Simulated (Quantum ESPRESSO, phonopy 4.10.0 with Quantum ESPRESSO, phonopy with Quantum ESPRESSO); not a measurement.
# WSe2, 1 layer: phonons by finite displacements, part 2 of 2

How does WSe2, 1 layer vibrate?

Quantum ESPRESSO 7.5; DFT PBEsol+D3, plane waves, GBRV ultrasoft pseudopotentials (first level; the others are named where they enter).

So far. Step 4 (Force constants by phonopy, Quantum ESPRESSO PBEsol+D3 …): The lowest mode on the 3×3×1 mesh, acoustic ones at Γ apart, lies at 91 cm⁻¹.

## 7. Force constants by phonopy, Quantum ESPRESSO LDA (own cell)

Level of this step: DFT LDA, scalar-relativistic, plane waves, JTH PAW pseudopotentials (phonopy 4.10.0 with Quantum ESPRESSO).

Input file phonons.py:

```python
import numpy as np
import phonopy

ph = phonopy.load('phonopy_disp.yaml', produce_fc=False, is_nac=False)
f = np.load('forces.npy')
ph.forces = f - f.mean(axis=1, keepdims=True)
ph.produce_force_constants()
ph.symmetrize_force_constants()
ph.run_mesh([3, 3, 1], is_gamma_center=True)
for q, w, x in zip(ph.mesh.qpoints, ph.mesh.weights, ph.mesh.frequencies):
    print('q', np.round(q, 4), 'weight', w, 'THz', np.round(x, 3))
ph.run_mesh([15, 15, 1], is_gamma_center=True)
ph.run_thermal_properties(temperatures=[100, 300], cutoff_frequency=0.05)
for t, F, S, C in zip(*ph.thermal_properties.thermal_properties):
    print(f'T {t:.0f} K  F {F:.3f} kJ/mol  S {S:.3f} J/K/mol  Cv {C:.3f} J/K/mol')
```

Launch:

```bash
python phonons.py
```

Output:

```text
q [0. 0. 0.] weight 1 THz [-0.    -0.     0.     5.276  5.276  7.52   7.52   7.549  9.364]
q [0.3333 0.     0.    ] weight 6 THz [2.673 2.729 3.82  5.699 6.503 6.716 7.401 8.109 8.179]
q [0.3333 0.3333 0.    ] weight 2 THz [3.006 3.713 4.253 6.289 6.428 6.477 7.718 7.764 7.853]
T 100 K  F 9.227 kJ/mol  S 27.996 J/K/mol  Cv 41.636 J/K/mol
T 300 K  F -3.445 kJ/mol  S 92.034 J/K/mol  Cv 69.131 J/K/mol
```

Numbers from this step:

- mean frequency: 190.7 cm⁻¹
- highest optical zone-centre mode (no LO-TO term): 312.4 cm⁻¹
- lowest optical zone-centre mode: 176.0 cm⁻¹
- lowest mode on the q mesh (acoustic ones at the zone centre apart): 89.16 cm⁻¹
- zero-point energy per atom: 35.44 meV
- heat capacity at 300 K: 23.08 J/(mol atoms K)
- vibrational entropy at 300 K: 30.84 J/(mol atoms K)

No LO-TO term; unit eigenvectors of the mass-weighted matrix. The modes at Γ (shares of kinetic energy by element, %):

| mode | frequency (cm⁻¹) | W % | Se % |
| --- | --- | --- | --- |
| 1 | 0.0 | 54 | 46 |
| 2 | 0.0 | 54 | 46 |
| 3 | 0.0 | 54 | 46 |
| 4 | 176.0 | 0 | 100 |
| 5 | 176.0 | 0 | 100 |
| 6 | 250.8 | 46 | 54 |
| 7 | 250.8 | 46 | 54 |
| 8 | 251.8 | 0 | 100 |
| 9 | 312.4 | 46 | 54 |

Frequencies (cm⁻¹) at each irreducible wavevector; negative means imaginary. Frequencies by wavevector:

| q (fractions) | star | mode 1 | mode 2 | mode 3 | mode 4 | mode 5 | mode 6 | mode 7 | mode 8 | mode 9 |
| --- | --- | --- | --- | --- | --- | --- | --- | --- | --- | --- |
| 0 0 0 | 1 | 0 | 0 | 0 | 176 | 176 | 250.8 | 250.8 | 251.8 | 312.4 |
| 0.3333 0 0 | 6 | 89.16 | 91.02 | 127.4 | 190.1 | 216.9 | 224 | 246.9 | 270.5 | 272.8 |
| 0.3333 0.3333 0 | 2 | 100.3 | 123.8 | 141.9 | 209.8 | 214.4 | 216.1 | 257.4 | 259 | 262 |

Phonopy, no LO-TO term. Phonon branches along the path, in cm⁻¹:

```csv
point,branch 1,branch 2,branch 3,branch 4,branch 5,branch 6,branch 7,branch 8,branch 9
Γ,0,0,0,176,176,251,251,252,312
halfway,64,74,111,185,208,225,249,270,286
M,102,120,134,195,215,229,245,265,269
halfway,106,121,133,205,213,221,253,261,266
K,100,124,142,210,214,216,257,259,262
halfway,76,87,116,190,212,222,250,269,279
Γ,0,0,0,176,176,251,251,252,312
```

The phonon branches as a text plot (rows in cm⁻¹):

```
    306 |******                                           *******
    293 |      ***                                    ****
    280 |         ****                              **
    267 |    *************************************************
    254 |*************          *********************************
    241 | *****       **********                            ****
    228 |      ********************                 ********
    215 |           **********************************
    202 |        ***          *******         ******  ****
    189 |    *****************                      **********
    176 |********                                         *******
    163 |
    150 |
    137 |               **********************
    124 |           ****   *************************
    111 |         **     **      ****         **    ****
     98 |        *      *********    *********  ****
     85 |      **   ****                          ****  **
     72 |         ****                              ****  **
     59 |    *******                                  ****
     46 |   ***  *                                      ******
     33 |   *  **                                         ****
     20 | *****                                             ****
      7 |***                                                  ***
         Γ                   M           K                      Γ
```

The phonon density of states has structure finer than the step of the table below, so its rows give means over 20 cm⁻¹, whole bins alone (the curve runs from -10 to 332 cm⁻¹). Peaks (cm⁻¹: height): Se 103.9: 0.0289, 194.2: 0.0485, 215.7: 0.120, 250.1: 0.0571, 267.3: 0.0980; W 103.9: 0.0442, 131.9: 0.0343, 250.1: 0.0521, 267.3: 0.0529.

Phonopy on the run's constants, 21x21x1 mesh, Gaussian sigma 2.4 cm-1. The phonon density of states by wavenumber; means over each step; values in 1/cm⁻¹/cell:

| wavenumber (cm⁻¹) | Se | W |
| --- | --- | --- |
| 0 | 4.2e-4 | 4.9e-4 |
| 20 | 0.00246 | 0.00273 |
| 40 | 0.00375 | 0.00405 |
| 60 | 0.00613 | 0.00655 |
| 80 | 0.00911 | 0.00986 |
| 100 | 0.0199 | 0.0268 |
| 120 | 0.0169 | 0.0227 |
| 140 | 0.00759 | 0.0105 |
| 160 | 1.5e-5 | 3.0e-7 |
| 180 | 0.0209 | 5.6e-5 |
| 200 | 0.0403 | 3.4e-4 |
| 220 | 0.0790 | 0.00178 |
| 240 | 0.0190 | 0.0129 |
| 260 | 0.0539 | 0.0362 |
| 280 | 0.0159 | 0.0107 |
| 300 | 0.00432 | 0.00385 |
| 320 | 5.1e-4 | 4.4e-4 |

Harmonic thermodynamic functions per atom, summed by phonopy over a mesh off the zone centre; melting is ignored. Thermodynamic functions:

```csv
T (K),F_vib (meV/atom),S (J/mol-atom/K),C_V (J/mol-atom/K)
0,35.44,0,0
50,34.93,2.913,5.487
100,31.78,9.459,13.92
200,15.25,21.85,21.06
300,-12.31,30.84,23.08
400,-47.93,37.61,23.87
500,-89.79,42.98,24.25
600,-136.7,47.42,24.45
700,-187.8,51.2,24.58
800,-242.7,54.49,24.67
900,-300.7,57.4,24.72
1000,-361.5,60,24.77
```

The highest optical mode at Γ goes from 312.2 cm⁻¹ in the first level to 312.4 cm⁻¹, in a cell 0.3 % smaller.

## 8. The two compared: Quantum ESPRESSO PBEsol+D3 GBRV ultrasoft 40 (own cell) and Quantum ESPRESSO LDA JTH PAW 40 (own cell)

Modes are matched by rank at each shared wavevector, so modes of unlike symmetry can be paired where their order differs.

Worked out from the results:

* root-mean-square difference: 1.16 cm⁻¹
* largest difference: 1.99 cm⁻¹
* root-mean-square difference on the path: 1.1 cm⁻¹
* largest difference on the path: 2.2 cm⁻¹

The 12 of 24 modes that differ most. Frequencies side by side:

```
q (reciprocal lattice)  mode  Quantum ESPRESSO PBEsol+D3 GBRV ultrasoft 40 (own cell) (cm⁻¹)  Quantum ESPRESSO LDA JTH PAW 40 (own cell) (cm⁻¹)
                 0 0 0     6                                                           249.5                                              250.8
                 0 0 0     8                                                           249.9                                              251.8
            0.3333 0 0     1                                                           90.75                                              89.16
            0.3333 0 0     4                                                           189.2                                              190.1
            0.3333 0 0     6                                                           222.5                                                224
            0.3333 0 0     7                                                           245.3                                              246.9
            0.3333 0 0     8                                                             269                                              270.5
       0.3333 0.3333 0     3                                                           140.2                                              141.9
       0.3333 0.3333 0     4                                                           208.7                                              209.8
       0.3333 0.3333 0     5                                                           213.4                                              214.4
       0.3333 0.3333 0     7                                                           256.4                                              257.4
       0.3333 0.3333 0     9                                                             260                                                262
```

Lines: Quantum ESPRESSO PBEsol+D3 GBRV ultrasoft 40 (own cell). Phonon branches along the path, in cm⁻¹:

| point | branch 1 | branch 2 | branch 3 | branch 4 | branch 5 | branch 6 | branch 7 | branch 8 | branch 9 |
| --- | --- | --- | --- | --- | --- | --- | --- | --- | --- |
| Γ | 0 | 0 | 0 | 175 | 175 | 250 | 250 | 250 | 312 |
| halfway | 64 | 75 | 111 | 184 | 207 | 223 | 247 | 268 | 285 |
| M | 104 | 121 | 132 | 194 | 214 | 228 | 243 | 264 | 268 |
| halfway | 106 | 122 | 131 | 204 | 212 | 220 | 252 | 260 | 264 |
| K | 100 | 124 | 140 | 209 | 213 | 215 | 256 | 258 | 260 |
| halfway | 76 | 87 | 116 | 190 | 211 | 220 | 249 | 268 | 278 |
| Γ | 0 | 0 | 0 | 175 | 175 | 250 | 250 | 250 | 312 |

The same for Quantum ESPRESSO LDA JTH PAW 40 (own cell):

```
point  branch 1  branch 2  branch 3  branch 4  branch 5  branch 6  branch 7  branch 8  branch 9
    Γ         0         0         0       176       176       251       251       252       312
    M       102       120       134       195       215       229       245       265       269
    K       100       124       142       210       214       216       257       259       262
    Γ         0         0         0       176       176       251       251       252       312
```

The first set of phonon branches as a text plot (rows in cm⁻¹):

```
    306 |******                                           *******
    293 |      ***                                    ****
    280 |         ****                              **
    267 |    ***************************  ******************
    254 |*********               ********************************
    241 | *****   ***************                           ****
    228 |      ********************                   ******
    215 |           **********************************
    202 |        ***           ******         ****    ****
    189 |    **** *************                   ******  **
    176 |*********                                      *********
    163 |
    150 |
    137 |                ******** ************
    124 |           *****  *************************
    111 |         **     **    ******         **    ****
     98 |        *    *********      *********  ****    **
     85 |      **   ****                          ****
     72 |         **                                ****  **
     59 |    *******                                  ****
     46 |   ***  *                                      ******
     33 |   *  **                                         ****
     20 | *****                                             ****
      7 |***                                                  ***
         Γ                   M           K                      Γ
```

Differences on the mesh leave out the acoustic modes at Γ and count each listed wavevector once.

The largest difference on the solved modes is 1.99 cm⁻¹, 0.64 % of the first level's highest frequency.

## 9. The ladder

Results and cost are set side by side.

No LO-TO term in any row. Ladder, by row:

```
                                                  level  volume (Å³/atom)  highest (cm⁻¹)  mean (cm⁻¹)  softest on the mesh (cm⁻¹)  zero-point energy (eV/cell)  CPU time (s)  supercell
Quantum ESPRESSO PBEsol+D3 GBRV ultrasoft 40 (own cell)             56.09           312.2        189.9                        90.7                       0.1059         11893      3x3x1
             Quantum ESPRESSO LDA JTH PAW 40 (own cell)             55.94           312.4        190.7                        89.2                       0.1063          9414      3x3x1
```

The highest mode spans 312.2 to 312.4 cm⁻¹ over the rows.

## 10. Summary of results

* space group after relaxation: P-6m2
* highest optical zone-centre mode (no LO-TO term) (first level): 312.2 cm⁻¹
* lowest mode on the q mesh (acoustic ones at the zone centre apart) (first level): 90.8 cm⁻¹
* zero-point energy per atom (first level): 35.3 meV
* heat capacity at 300 K (first level): 23.1 J/(mol atoms K)
* highest frequency, Quantum ESPRESSO PBEsol+D3 GBRV ultrasoft 40 (own cell): 312.2 cm⁻¹
* highest frequency, Quantum ESPRESSO LDA JTH PAW 40 (own cell): 312.4 cm⁻¹

Each in its own relaxed cell, Quantum ESPRESSO LDA JTH PAW 40 misses Quantum ESPRESSO PBEsol+D3 GBRV ultrasoft 40 by 0.37 % of its highest frequency (root mean square). With Quantum ESPRESSO PBEsol+D3, WSe2 is stable on the wavevectors solved, and its spectrum reaches 312 cm⁻¹. Where modes are paired by rank, a crossing of modes can hide larger changes than these shares show. These are harmonic frequencies at zero temperature: anharmonic shifts and linewidths and thermal expansion are left out. Spin-orbit coupling is left out, which can matter for the heavy elements here. The sheet is repeated along c with vacuum between and no cut of the Coulomb interaction; the bending branch near Γ is rough. The cell holds a single layer. Volumes include the vacuum, so their changes are changes of area.

Measured cost of this study's runs, whether or not they are used above (Quantum ESPRESSO, WSe2), all on 8 threads of Arm Neoverse V1, shared host:

| run | level | atoms | k-mesh | supercell | wall time |
| --- | --- | --- | --- | --- | --- |
| relax cell and atoms | PBEsol+D3 | 3 | 9×9×1 | – | 70 s |
| forces on displaced supercells | PBEsol+D3 | 3 in the unit cell | 3×3×1 | 3×3×1 | 24 min |
| forces on displaced supercells | LDA | 3 in the unit cell | 3×3×1 | 3×3×1 | 19 min |

[Host names and launcher messages were left out of these logs when they were recorded.]

[Logs are printed without paths, hosts, clocks, repeated set-up lines and the standing remarks that a program may print on its own settings, such as how far it seeks lower states.]

[Hosts, paths, dates, database ids (printed as entryN), source tags and the programs' standing remarks are cut or masked in the printed files.]
